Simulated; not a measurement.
# Static equation of state of random wurtzite alloy of AlN and GaN (72 atoms)

The cell holds 72 atoms: 18 Ga, 36 N and 18 Al. Its edges and angles: a = 9.543 Å, b = 9.542 Å, c = 10.226 Å, α = 90.0°, β = 90.0°, γ = 120.0°. It derives from AlN (wurtzite) and GaN, repeated 3×3×2. The starting structure: Wurtzite AlN, 3 x 3 x 2 conventional cells, 18 of 36 Al sites given to Ga at random (x = 0.500), lattice by Vegard's rule (a = 3.151 Å, c = 5.083 Å); not relaxed, displaced by a Gaussian of 0.02 Å.

Calculated with an electronic-structure code: Kohn-Sham DFT, PBE, PAW (set soft_1), plane waves; cutoff 420 eV, Γ point, fixed occupations. Cell and atoms were relaxed first, to V0 = 11.200 Å³ an atom at a residual P0 = -0.002 GPa. The cell was then scaled evenly, and the atoms were relaxed at each volume.

```
volume (Å³/atom)  pressure (GPa)
          10.080               ?
          10.528           12.94
          10.864           5.975
          11.536          -5.127
          11.872          -9.500
```

Task: Fit the third-order Birch–Murnaghan equation to the rows given and extrapolate to the withheld row.

Worked fit:

Take the Eulerian strain f = ½[(V0/V)^(2/3) − 1] and the normalised pressure F = (P − P0) / [3f(1 + 2f)^(5/2)]. The third-order Birch–Murnaghan equation is then the line F = B0 + (3/2)B0(B′ − 4) f, so u = f and v = F.

```
      u = f  v = F (GPa)
  0.0210562      184.782
  0.0102567      184.622
-0.00975667      183.940
 -0.0190505      183.137
```

With n = 4: mean u = 6.2644e-4, mean v = 184.120, Σ(u − ū)² = 0.0010051, Σ(u − ū)(v − v̄) = 0.039578. Slope b = 0.039578 / 0.0010051 = 39.377; intercept a = v̄ − b ū = 184.10.

So B0 = a = 184 GPa and B′ = 4 + 2b/(3a) = 4.14. At the withheld volume f = 0.03638, F = a + b f = 185.5 GPa, and P = P0 + 3f(1 + 2f)^(5/2) F.

Prediction at 10.080: 24.14 GPa. The run gave 24.06 GPa, so the fit is high by 0.073 GPa (0.30 % of the value).

B′ = 4.1 lies in the range of 3 to 6 that is common for dense crystals. Among the rows given, the largest miss of the fit is at 11.872, by 0.011 GPa (0.032 % of the range of the table).

Limits: Static cells at zero temperature; the cell shape is held. The program notes that the SCF threshold of these relaxations is loose for the stress. Only the Γ point is sampled, in a cell whose shortest periodic width is 8 Å.

Wall times in the study that this comes from, which may hold more runs than are used here (PBE, AlGaN2, 72 atoms, k-mesh 1×1×1, cutoff 420 eV), all on 4 threads of Arm Neoverse V1, shared host:

| run | runs | wall time |
| --- | --- | --- |
| SCF and DOS | 1 | 14 s |
| relaxation of atoms | 5 | 17 to 25 s each |

[Logs are printed without paths, hosts, clocks, repeated set-up lines and the standing remarks that a program may print on its own settings, such as how far it seeks lower states.]

[Hosts, paths, dates, database ids (printed as entryN), source tags and the programs' standing remarks are cut or masked in the printed files.]
